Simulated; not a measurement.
# Lattice dynamics of SnGe (model cell, started as wurtzite)

Wanted: phonon frequencies of SnGe (model cell, started as wurtzite) and what follows from them.

Main program and level: unnamed code; DFT LDA, scalar-relativistic, plane waves, PAW; PAW set soft_1.

Most raw output is cut from this account.

The structure was built from a prototype and need not be the compound's stable phase.

**1. Set-up**

The structure is hexagonal, space group P6_3mc (No. 186). Conventional cell: a = 4.191 Å, b = 4.191 Å, c = 6.843 Å, α = 90.00°, β = 90.00°, γ = 120.00°. Ge has 4 Sn at 2.57 Å nearest. Sn has 4 Ge at 2.57 Å nearest. Farther neighbours are not listed.

As a file:

```cif
data_structure
_symmetry_space_group_name_H-M 'P 1'
_symmetry_Int_Tables_number 1
_cell_length_a 4.1906
_cell_length_b 4.1906
_cell_length_c 6.8432
_cell_angle_alpha 90.000
_cell_angle_beta 90.000
_cell_angle_gamma 120.000
_cell_volume 104.07
loop_
_atom_site_label
_atom_site_type_symbol
_atom_site_fract_x
_atom_site_fract_y
_atom_site_fract_z
_atom_site_occupancy
Ge1 Ge 0.33333 0.66667 0.00000 1
Ge2 Ge 0.66667 0.33333 0.50000 1
Sn3 Sn 0.33333 0.66667 0.37500 1
Sn4 Sn 0.66667 0.33333 0.87500 1
```

**2. Relaxation**

The cell and atoms are relaxed, since residual forces and stress would shift the frequencies.

input.yaml

```yaml
crystal:
  lattice:
    - [4.19059, 0.0, 0.0]
    - [-2.09529, 3.62915, 0.0]
    - [0.0, 0.0, 6.84323]
  atoms:
    - { symbol: Ge, position: [0.333333, 0.666667, 0.0] }
    - { symbol: Ge, position: [0.666667, 0.333333, 0.5] }
    - { symbol: Sn, position: [0.333333, 0.666667, 0.375] }
    - { symbol: Sn, position: [0.666667, 0.333333, 0.875] }
kpoints:
  mp_grid: { grid: [12, 12, 6] }
hamiltonian:
  xc: lda
  pseudopotentials: { kind: paw, paw: { folder: soft_1 }, xc_functional: pbe }
scf:
  occupations: { method: gaussian, width: 0.1 }
output:
  forces: true
  stress: true
  eigenvalues: true
relax:
  adjacent_minimum: "off"
  f_tol: 0.005
  max_steps: 80
  cell: { stress_tol: 0.05 }
```

Launch:

```sh
$ dft run input.yaml --threads 4 --pin off --max-ram 10240MiB --backend cpu --events-out ev --progress --plain --runs-dir out
```

It took 9.2 s on 4 threads of AMD EPYC 9R45 (Zen 5), shared host; peak memory 0.7 GiB.

The steps of the relaxation:

| step | energy less that of the first step (eV) | largest force component (eV/Å) | pressure (GPa) | volume (Å³) |
| --- | --- | --- | --- | --- |
| 1 | 0.0000 | 0.0403 | 4.15 | 104.07 |
| 2 | -0.0752 | 0.0405 | -1.02 | 112.90 |
| 3 | -0.0832 | 0.0285 | -0.16 | 111.14 |
| 4 | -0.0836 | 0.0027 | 0.00 | 110.83 |
| 5* | -0.0844 | 0.0027 | 0.00 | 110.83 |

Relaxation steps marked * repeat the geometry before them on a plane-wave basis chosen anew for their cell, so energy and pressure can jump there.

The run keeps the 12 symmetry operations that it works with, so distortions that break them were not tested.

| conventional cell, symmetrised | before | after | change |
| --- | --- | --- | --- |
| a (Å) | 4.191 | 4.268 | +1.8 % |
| b (Å) | 4.191 | 4.268 | +1.8 % |
| c (Å) | 6.843 | 7.027 | +2.7 % |
| volume (Å³/atom) | 26.02 | 27.71 | +6.5 % |

Numbers from this step:

- pressure: -4.26e-4 GPa
- volume per atom: 27.71 Å³
- gap on the k-mesh: 0 eV

In this step the volume went from 26.02 to 27.71 Å³/atom.

**3. Tight relaxation**

Phonons need a cell at rest on their own settings, so the relaxation is repeated with tight tolerances on forces and stress on the k mesh and occupations of the first response run.

input.yaml, the sections that differ from step 2:

```yaml
crystal:
  lattice:
    - [4.2676064909, -2.9398e-06, 0.0]
    - [-2.1338006995, 3.6958571043, 0.0]
    - [0.0, 0.0, 7.0266538987]
  atoms:
    - { symbol: Ge, position: [0.3333333333, 0.6666666667, 0.0003075609] }
    - { symbol: Ge, position: [0.6666666667, 0.3333333333, 0.5003075609] }
    - { symbol: Sn, position: [0.3333333333, 0.6666666667, 0.3746924391] }
    - { symbol: Sn, position: [0.6666666667, 0.3333333333, 0.8746924391] }
scf:
  occupations: { method: methfessel_paxton, width: 0.2 }
relax:
  adjacent_minimum: "off"
  f_tol: 0.001
  max_steps: 60
  cell: { stress_tol: 0.01 }
# kpoints, hamiltonian, output: as in step 2
```

It took 7 s on 4 threads; peak memory 0.69 GiB; 26 s of CPU time.

Little changed from the start: no atom moved by 0.005 Å and no cell edge by 0.1 %.

This step gave:

```yaml
pressure: -6.19e-5 GPa
```

The largest force component left is 4.6e-4 meV/Å and the pressure is 0.000 GPa, within the tolerances set. The cell now holds 27.71 Å³/atom.

**4. Zone-centre response**

The zone centre comes first: it holds the modes that light can see, as far as symmetry allows. No field response is asked, since the mesh shows no gap.

input.yaml, the sections that differ from step 3:

```yaml
crystal:
  lattice:
    - [4.2675118304, -2.9397e-06, 0.0]
    - [-2.1337533693, 3.6957751259, 0.0]
    - [0.0, 0.0, 7.0268211067]
  atoms:
    - { symbol: Ge, position: [0.3333333333, 0.6666666667, 0.0002850668] }
    - { symbol: Ge, position: [0.6666666667, 0.3333333333, 0.5002850668] }
    - { symbol: Sn, position: [0.3333333333, 0.6666666667, 0.3747149332] }
    - { symbol: Sn, position: [0.6666666667, 0.3333333333, 0.8747149332] }
output:
  eigenvalues: true
phonons:
  method: dfpt
# kpoints, hamiltonian, scf: as in step 3
# relax: removed
```

Run time: 37 s. Hardware: 4 threads; peak memory 3 GiB; 2.3 min of CPU time.

Numbers from this step:

| Item | Value |
| --- | --- |
| sum-rule residual before enforcement | 8.09e-5 eV/Å² |
| point group | 6mm |
| highest optical mode at the zone centre (no LO-TO term) | 237.0 cm⁻¹ |
| lowest optical zone-centre mode | 36.97 cm⁻¹ |

Patterns of degenerate modes are one choice out of their space. Modes at Γ, with each element's share of the kinetic energy:

| mode | frequency (cm⁻¹) | symmetry | Ge % | Sn % |
| --- | --- | --- | --- | --- |
| 1 | 0.0 | acoustic | 38 | 62 |
| 2 | 0.0 | acoustic | 38 | 62 |
| 3 | 0.0 | acoustic | 38 | 62 |
| 4 | 37.0 | E2 | 38 | 62 |
| 5 | 37.0 | E2 | 38 | 62 |
| 6 | 158.2 | B1 | 9 | 91 |
| 7 | 207.6 | B1 | 91 | 9 |
| 8 | 227.2 | E2 | 62 | 38 |
| 9 | 227.2 | E2 | 62 | 38 |
| 10 | 236.2 | A1 | 62 | 38 |
| 11 | 237.0 | E1 | 62 | 38 |
| 12 | 237.0 | E1 | 62 | 38 |

Displacements in mode 4 (37.0 cm⁻¹), the largest set to 1:
```
Ge1 -0.65 -0.99  0.00
Ge2  0.65  0.99  0.00
Sn3  0.65  1.00  0.00
Sn4 -0.65 -1.00  0.00
```

Displacements in mode 7 (207.6 cm⁻¹), the largest set to 1:
```
Ge1  0.00  0.00 -1.00
Ge2  0.00  0.00  1.00
Sn3  0.00  0.00  0.25
Sn4  0.00  0.00 -0.25
```

Before it was imposed, the acoustic sum rule was missed by 8.1e-5 eV/Å². Small misses are needed for a sound result but don't prove that mesh and cutoff are converged. The lowest optical mode is real, 37.0 cm⁻¹.

**5. The dispersion**

Stability and thermal properties need the whole zone. Linear response on a 3×3×2 q mesh gives force constants as far as a supercell of that size would.

Changes to input.yaml since step 4:

```diff
@@ -21 +21,9 @@
   method: dfpt
+  qmesh: [3, 3, 2]
+  temperatures: { t_max: 1000, t_step: 50 }
+  qpath:
+    path:
+      - [[0.0, 0.0, 0.0], [0.5, 0.0, 0.0], [0.33333333, 0.33333333, 0.0], [0.0, 0.0, 0.0], [0.0, 0.0, 0.5], [0.5, 0.0, 0.5], [0.33333333, 0.33333333, 0.5], [0.0, 0.0, 0.5]]
+      - [[0.5, 0.0, 0.5], [0.5, 0.0, 0.0]]
+      - [[0.33333333, 0.33333333, 0.5], [0.33333333, 0.33333333, 0.0]]
+    npoints: 10
```

The job ended after 13 min (4 threads; peak memory 5.9 GiB; 50 min of CPU time).

Numbers from this step:

- sum-rule residual before enforcement: 5.05e-5 eV/Å²
- lowest frequency on the path: 0 cm⁻¹
- highest frequency on the path or at a solved wavevector: 237.0 cm⁻¹
- mean frequency: 150.6 cm⁻¹
- Debye temperature (second moment): 313 K
- logarithmic mean frequency: 126.3 cm⁻¹
- lowest mode on the q mesh (acoustic modes at Γ apart): 36.56 cm⁻¹
- zero-point energy per atom: 28.01 meV
- heat capacity at 300 K: 23.65 J/(mol atoms K)
- vibrational entropy at 300 K: 38.12 J/(mol atoms K)
- edges of the widest gap between branches, on path and mesh: 158.2, 182.6 cm⁻¹

Frequencies (cm⁻¹) solved at each irreducible wavevector; negative means imaginary. Frequencies by wavevector, by row:

| q in reciprocal lattice units | star | mode 1 | mode 2 | mode 3 | mode 4 | mode 10 | mode 11 | mode 12 |
| --- | --- | --- | --- | --- | --- | --- | --- | --- |
| 0 0 0 | 1 | 0 | 0 | 0 | 37 | 236.2 | 237 | 237 |
| 0 0 -0.5 | 1 | 36.6 | 36.6 | 36.6 | 36.6 | 232.3 | 232.3 | 232.3 |
| 0 0.3333 0 | 6 | 39.4 | 49.2 | 55.6 | 77.6 | 227.5 | 231.2 | 234.5 |
| 0 0.3333 -0.5 | 6 | 50.1 | 50.1 | 57.3 | 57.3 | 224.8 | 228.9 | 228.9 |
| 0.3333 0.3333 0 | 2 | 73 | 73.2 | 73.2 | 75.4 | 226.1 | 226.1 | 234.9 |
| 0.3333 0.3333 -0.5 | 2 | 47.6 | 47.6 | 77.5 | 77.5 | 223.7 | 226.9 | 226.9 |

Interpolated from a 3×3×2 q mesh. The phonon branches at the labelled points (cm⁻¹):

| point | branch 1 | branch 2 | branch 3 | branch 4 | branch 9 | branch 10 | branch 11 | branch 12 |
| --- | --- | --- | --- | --- | --- | --- | --- | --- |
| Γ | 0 | 0 | 0 | 37 | 227 | 236 | 237 | 237 |
| halfway | 38 | 46 | 50 | 76 | 227 | 230 | 233 | 235 |
| M | 35 | 44 | 66 | 67 | 222 | 225 | 230 | 233 |
| halfway | 56 | 61 | 69 | 71 | 224 | 225 | 230 | 233 |
| K | 73 | 73 | 73 | 75 | 226 | 226 | 226 | 235 |
| halfway | 49 | 51 | 58 | 76 | 225 | 231 | 232 | 234 |
| Γ | 0 | 0 | 0 | 37 | 227 | 236 | 237 | 237 |
| halfway | 23 | 23 | 39 | 39 | 229 | 234 | 236 | 236 |
| A | 37 | 37 | 37 | 37 | 232 | 232 | 232 | 232 |
| halfway | 51 | 51 | 63 | 63 | 227 | 227 | 231 | 231 |
| L | 44 | 44 | 47 | 47 | 223 | 223 | 226 | 226 |
| halfway | 46 | 46 | 64 | 64 | 224 | 224 | 226 | 226 |
| H | 48 | 48 | 78 | 78 | 224 | 224 | 227 | 227 |
| halfway | 59 | 59 | 60 | 60 | 226 | 226 | 230 | 230 |
| A | 37 | 37 | 37 | 37 | 232 | 232 | 232 | 232 |
| jump to L | 44 | 44 | 47 | 47 | 223 | 223 | 226 | 226 |
| halfway | 38 | 45 | 56 | 57 | 222 | 225 | 227 | 231 |
| M | 35 | 44 | 66 | 67 | 222 | 225 | 230 | 233 |
| jump to H | 48 | 48 | 78 | 78 | 224 | 224 | 227 | 227 |
| halfway | 60 | 60 | 75 | 77 | 225 | 225 | 225 | 232 |
| K | 73 | 73 | 73 | 75 | 226 | 226 | 226 | 235 |

The phonon density of states has structure finer than the step of the table below, so its rows give means over 10 cm⁻¹, whole bins alone (the curve runs from 1 to 237 cm⁻¹). Peaks (cm⁻¹: height): 51.0: 0.189, 147.0: 0.0820, 225.0: 0.444.

Tetrahedra on a 18×18×10 mesh, mean over bins of 2 cm-1. Interpolated from a 3×3×2 q mesh. Phonon density of states against wavenumber; means over each step:

wavenumber (cm⁻¹), phonon density of states (1/cm⁻¹/cell) and a bar:
```
       10      0.001 
       20      0.003 
       30      0.009 #
       40      0.045 ####
       50      0.150 ##############
       60      0.108 ##########
       70      0.084 ########
       80      0.014 #
       90      0.006 #
      100      0.008 #
      110      0.012 #
      120      0.018 ##
      130      0.030 ###
      140      0.043 ####
      150      0.066 ######
      160      0.005 
      170      0.000 
      180      0.003 
      190      0.047 #####
      200      0.060 ######
      210      0.042 ####
      220      0.126 ############
      230      0.311 ##############################
```

Phonopy on the run's constants, 15x15x9 mesh, Gaussian sigma 2.0 cm-1. Interpolated from a 3×3×2 q mesh. Table of partial phonon density of states by wavenumber; read off at these points; values in 1/cm⁻¹/cell:

| wavenumber (cm⁻¹) | Ge | Sn |
| --- | --- | --- |
| -5.0 | 0 | 1.0e-5 |
| 0.0 | 1.1e-4 | 1.8e-4 |
| 5.0 | 1.0e-5 | 1.0e-5 |
| 10.0 | 2.2e-4 | 3.7e-4 |
| 15.0 | 6.1e-4 | 0.00100 |
| 20.0 | 9.2e-4 | 0.00153 |
| 25.0 | 0.00231 | 0.00383 |
| 30.0 | 0.00285 | 0.00473 |
| 35.0 | 0.00694 | 0.0116 |
| 40.0 | 0.0164 | 0.0278 |
| 45.0 | 0.0336 | 0.0580 |
| 50.0 | 0.0618 | 0.109 |
| 51.5 | 0.0636 | 0.112 |
| 55.0 | 0.0450 | 0.0806 |
| 60.0 | 0.0385 | 0.0702 |
| 65.0 | 0.0328 | 0.0605 |
| 70.0 | 0.0288 | 0.0543 |
| 75.0 | 0.0201 | 0.0384 |
| 80.0 | 0.00318 | 0.00602 |
| 85.0 | 0.00181 | 0.00333 |
| 90.0 | 0.00164 | 0.00308 |
| 95.0 | 0.00326 | 0.00628 |
| 100.0 | 0.00260 | 0.00513 |
| 105.0 | 0.00313 | 0.00635 |
| 110.0 | 0.00416 | 0.00894 |
| 115.0 | 0.00433 | 0.00965 |
| 120.0 | 0.00539 | 0.0127 |
| 125.0 | 0.00641 | 0.0169 |
| 130.0 | 0.00716 | 0.0210 |
| 135.0 | 0.00738 | 0.0245 |
| 140.0 | 0.00804 | 0.0346 |
| 145.0 | 0.00773 | 0.0586 |
| 150.0 | 0.00578 | 0.0638 |
| 155.0 | 0.00249 | 0.0294 |
| 160.0 | 2.0e-4 | 0.00247 |
| 165.0 | 0 | 6.5e-6 |
| 170.0 | 0 | 0 |
| 175.0 | 0 | 0 |
| 180.0 | 0.00144 | 6.1e-5 |
| 185.0 | 0.0215 | 0.00113 |
| 190.0 | 0.0459 | 0.00398 |
| 195.0 | 0.0493 | 0.00666 |
| 199.3 | 0.0545 | 0.0112 |
| 200.0 | 0.0529 | 0.0111 |
| 205.0 | 0.0415 | 0.0115 |
| 210.0 | 0.0276 | 0.00963 |
| 215.0 | 0.0264 | 0.0114 |
| 220.0 | 0.0528 | 0.0279 |
| 225.0 | 0.225 | 0.122 |
| 225.9 | 0.237 | 0.129 |
| 230.0 | 0.207 | 0.114 |
| 235.0 | 0.0837 | 0.0463 |
| 240.0 | 0.00240 | 0.00140 |
| 245.0 | 0 | 0 |

Harmonic thermodynamic functions per atom, from the density of states. Interpolated from a 3×3×2 q mesh. Thermodynamic functions, by row:

| T (K) | F_vib (meV/atom) | S (J/mol-atom/K) | C_V (J/mol-atom/K) |
| --- | --- | --- | --- |
| 0 | 28.01 | 0 | 0 |
| 50 | 26.88 | 6.175 | 9.1 |
| 100 | 21.35 | 15.05 | 16.71 |
| 200 | -1.86 | 28.79 | 22.2 |
| 300 | -36.81 | 38.12 | 23.65 |
| 400 | -80.04 | 45.01 | 24.2 |
| 500 | -129.6 | 50.44 | 24.46 |
| 600 | -184.3 | 54.91 | 24.61 |
| 700 | -243.2 | 58.71 | 24.69 |
| 800 | -305.8 | 62.01 | 24.75 |
| 900 | -371.6 | 64.93 | 24.79 |
| 1000 | -440.3 | 67.54 | 24.82 |

Harmonic mean-square displacement, third of the trace. Interpolated from a 3×3×2 q mesh. Mean square displacements, by row:

| T (K) | Ge1 U_eq (Å²) | Ge2 U_eq (Å²) | Sn3 U_eq (Å²) | Sn4 U_eq (Å²) |
| --- | --- | --- | --- | --- |
| 0 | 0.00193 | 0.00193 | 0.00163 | 0.00163 |
| 100 | 0.00416 | 0.00416 | 0.00401 | 0.00401 |
| 300 | 0.01116 | 0.01116 | 0.0112 | 0.0112 |
| 600 | 0.02205 | 0.02205 | 0.02223 | 0.02223 |

Symmetry leaves 6 wavevectors to solve. The lowest mode among them, the acoustic zeros apart, lies at q = (0, 0, -0.5) and is real, 36.6 cm⁻¹.

**6. Isotope substitution, element Ge, natural mass 72.63 amu**

An isotope changes the mass and not the force constants, so no new electronic calculation is needed; the shifts show which modes move this element.

The same force constants with the mass of Ge changed from 72.630 to 75.921 u (phonopy, no LO-TO term). Both lists are sorted by frequency; levels can cross, so a row need not hold one and the same mode. Modes under 3 cm⁻¹ are left out. Isotope shifts, by row, the first 40 of 45 rows:

| q | rank | natural mass (cm⁻¹) | changed mass (cm⁻¹) |
| --- | --- | --- | --- |
| 0 0 0 | 4 | 36.97 | 36.66 |
| 0 0 0 | 5 | 36.97 | 36.66 |
| 0 0 0 | 6 | 158.2 | 157.8 |
| 0 0 0 | 7 | 207.6 | 203.5 |
| 0 0 0 | 8 | 227.2 | 224.1 |
| 0 0 0 | 9 | 227.2 | 224.1 |
| 0 0 0 | 10 | 236.2 | 233 |
| 0 0 0 | 11 | 237 | 233.8 |
| 0 0 0 | 12 | 237 | 233.8 |
| 0 0 -0.5 | 1 | 36.56 | 36.25 |
| 0 0 -0.5 | 2 | 36.56 | 36.25 |
| 0 0 -0.5 | 3 | 36.56 | 36.25 |
| 0 0 -0.5 | 4 | 36.56 | 36.25 |
| 0 0 -0.5 | 5 | 102.7 | 101.9 |
| 0 0 -0.5 | 6 | 102.7 | 101.9 |
| 0 0 -0.5 | 7 | 226 | 222.7 |
| 0 0 -0.5 | 8 | 226 | 222.7 |
| 0 0 -0.5 | 9 | 232.3 | 229.1 |
| 0 0 -0.5 | 10 | 232.3 | 229.1 |
| 0 0 -0.5 | 11 | 232.3 | 229.1 |
| 0 0 -0.5 | 12 | 232.3 | 229.1 |
| 0 0.3333 0 | 1 | 39.39 | 39.06 |
| 0 0.3333 0 | 2 | 49.22 | 48.82 |
| 0 0.3333 0 | 3 | 55.65 | 55.2 |
| 0 0.3333 0 | 4 | 77.63 | 77.05 |
| 0 0.3333 0 | 5 | 110.4 | 109.5 |
| 0 0.3333 0 | 6 | 148.4 | 148.3 |
| 0 0.3333 0 | 7 | 188.2 | 184.2 |
| 0 0.3333 0 | 8 | 219.3 | 216.1 |
| 0 0.3333 0 | 9 | 223.1 | 220 |
| 0 0.3333 0 | 10 | 227.5 | 224.2 |
| 0 0.3333 0 | 11 | 231.2 | 228 |
| 0 0.3333 0 | 12 | 234.5 | 231.1 |
| 0 0.3333 -0.5 | 1 | 50.08 | 49.67 |
| 0 0.3333 -0.5 | 2 | 50.08 | 49.67 |
| 0 0.3333 -0.5 | 3 | 57.27 | 56.82 |
| 0 0.3333 -0.5 | 4 | 57.27 | 56.82 |
| 0 0.3333 -0.5 | 5 | 136.6 | 135.8 |
| 0 0.3333 -0.5 | 6 | 136.6 | 135.8 |
| 0 0.3333 -0.5 | 7 | 210.5 | 207.1 |

A mode of this element alone would shift by -2.19 %. The highest zone-centre frequency without the field goes from 237.0 to 233.8 cm⁻¹ (-1.4 %). The product of the frequency ratios over all optical modes at Γ is 0.898; the product rule, (m/m′)^(3k/2) (M′/M)^(3/2) with k = 2 such atoms and M the mass of the cell, gives 0.898.

**7. Another isotope, element Sn, natural mass 118.71 amu**

The same for Sn, from 118.71 to 123.91 u.

The same force constants with the mass of Sn changed from 118.710 to 123.905 u (phonopy, no LO-TO term). Both lists are sorted by frequency; levels can cross, so a row need not hold one and the same mode. Modes under 3 cm⁻¹ are left out. Isotope shifts, by row, the first 40 of 45 rows:

| q | rank | natural mass (cm⁻¹) | changed mass (cm⁻¹) |
| --- | --- | --- | --- |
| 0 0 0 | 4 | 36.97 | 36.48 |
| 0 0 0 | 5 | 36.97 | 36.48 |
| 0 0 0 | 6 | 158.2 | 155.1 |
| 0 0 0 | 7 | 207.6 | 207.3 |
| 0 0 0 | 8 | 227.2 | 225.4 |
| 0 0 0 | 9 | 227.2 | 225.4 |
| 0 0 0 | 10 | 236.2 | 234.3 |
| 0 0 0 | 11 | 237 | 235.1 |
| 0 0 0 | 12 | 237 | 235.1 |
| 0 0 -0.5 | 1 | 36.56 | 36.07 |
| 0 0 -0.5 | 2 | 36.56 | 36.07 |
| 0 0 -0.5 | 3 | 36.56 | 36.07 |
| 0 0 -0.5 | 4 | 36.56 | 36.07 |
| 0 0 -0.5 | 5 | 102.7 | 101.2 |
| 0 0 -0.5 | 6 | 102.7 | 101.2 |
| 0 0 -0.5 | 7 | 226 | 224.5 |
| 0 0 -0.5 | 8 | 226 | 224.5 |
| 0 0 -0.5 | 9 | 232.3 | 230.4 |
| 0 0 -0.5 | 10 | 232.3 | 230.4 |
| 0 0 -0.5 | 11 | 232.3 | 230.4 |
| 0 0 -0.5 | 12 | 232.3 | 230.4 |
| 0 0.3333 0 | 1 | 39.39 | 38.86 |
| 0 0.3333 0 | 2 | 49.22 | 48.54 |
| 0 0.3333 0 | 3 | 55.65 | 54.88 |
| 0 0.3333 0 | 4 | 77.63 | 76.52 |
| 0 0.3333 0 | 5 | 110.4 | 108.8 |
| 0 0.3333 0 | 6 | 148.4 | 145.3 |
| 0 0.3333 0 | 7 | 188.2 | 188 |
| 0 0.3333 0 | 8 | 219.3 | 217.8 |
| 0 0.3333 0 | 9 | 223.1 | 221.4 |
| 0 0.3333 0 | 10 | 227.5 | 225.8 |
| 0 0.3333 0 | 11 | 231.2 | 229.4 |
| 0 0.3333 0 | 12 | 234.5 | 232.8 |
| 0 0.3333 -0.5 | 1 | 50.08 | 49.4 |
| 0 0.3333 -0.5 | 2 | 50.08 | 49.4 |
| 0 0.3333 -0.5 | 3 | 57.27 | 56.48 |
| 0 0.3333 -0.5 | 4 | 57.27 | 56.48 |
| 0 0.3333 -0.5 | 5 | 136.6 | 134.4 |
| 0 0.3333 -0.5 | 6 | 136.6 | 134.4 |
| 0 0.3333 -0.5 | 7 | 210.5 | 209.4 |

A mode of this element alone would shift by -2.12 %. The highest zone-centre frequency without the field goes from 237.0 to 235.1 cm⁻¹ (-0.8 %). The product of the frequency ratios over all optical modes at Γ is 0.916; the product rule, (m/m′)^(3k/2) (M′/M)^(3/2) with k = 2 such atoms and M the mass of the cell, gives 0.915.

**8. Outcome**

```
space group after relaxation (within 0.01 Å)            : P6_3mc
volume per atom                                         : 27.7 Å³
electronic character                                    : no gap on this mesh
highest optical mode at the zone centre (no LO-TO term) : 237 cm⁻¹
lowest optical zone-centre mode                         : 37.0 cm⁻¹
lowest mode on the q mesh (acoustic modes at Γ apart)   : 36.6 cm⁻¹
highest frequency on the path or at a solved wavevector : 237 cm⁻¹
zero-point energy per atom                              : 28.0 meV
heat capacity at 300 K                                  : 23.6 J/(mol atoms K)
vibrational entropy at 300 K                            : 38.1 J/(mol atoms K)
Debye temperature (second moment)                       : 313 K
imaginary modes on the 3×3×2 q mesh                     : none
```

What this shows: The structure is a minimum as far as tested: no mode is imaginary at the 6 irreducible wavevectors of the 3×3×2 mesh, and the softest away from the acoustic zeros lies at 37 cm⁻¹. The optical modes at Γ span 37 to 237 cm⁻¹. On the path and the mesh, the widest gap between branches runs from 158 to 183 cm⁻¹. Where the functional closes the gap at Γ, the partly filled states at that one point of a Γ-centred mesh soften the zone-centre modes by up to a few per cent. With no gap, or one that is small against the smearing, the frequencies hang on the k mesh and the smearing, most of all near Kohn anomalies. Spin-orbit coupling is left out, which can matter for the heavy elements here. The PAW files were made for PBE and serve the other functionals too. The starting cell was built on a prototype and not taken from a measurement, so the phase need not exist. These are harmonic frequencies at zero temperature: anharmonic shifts, linewidths and thermal expansion are left out.

[Logs are printed without paths, hosts, clocks, repeated set-up lines and the standing remarks that a program may print on its own settings, such as how far it seeks lower states.]

[Hosts, paths, dates, database ids (printed as entryN), source tags and the programs' standing remarks are cut or masked in the printed files.]
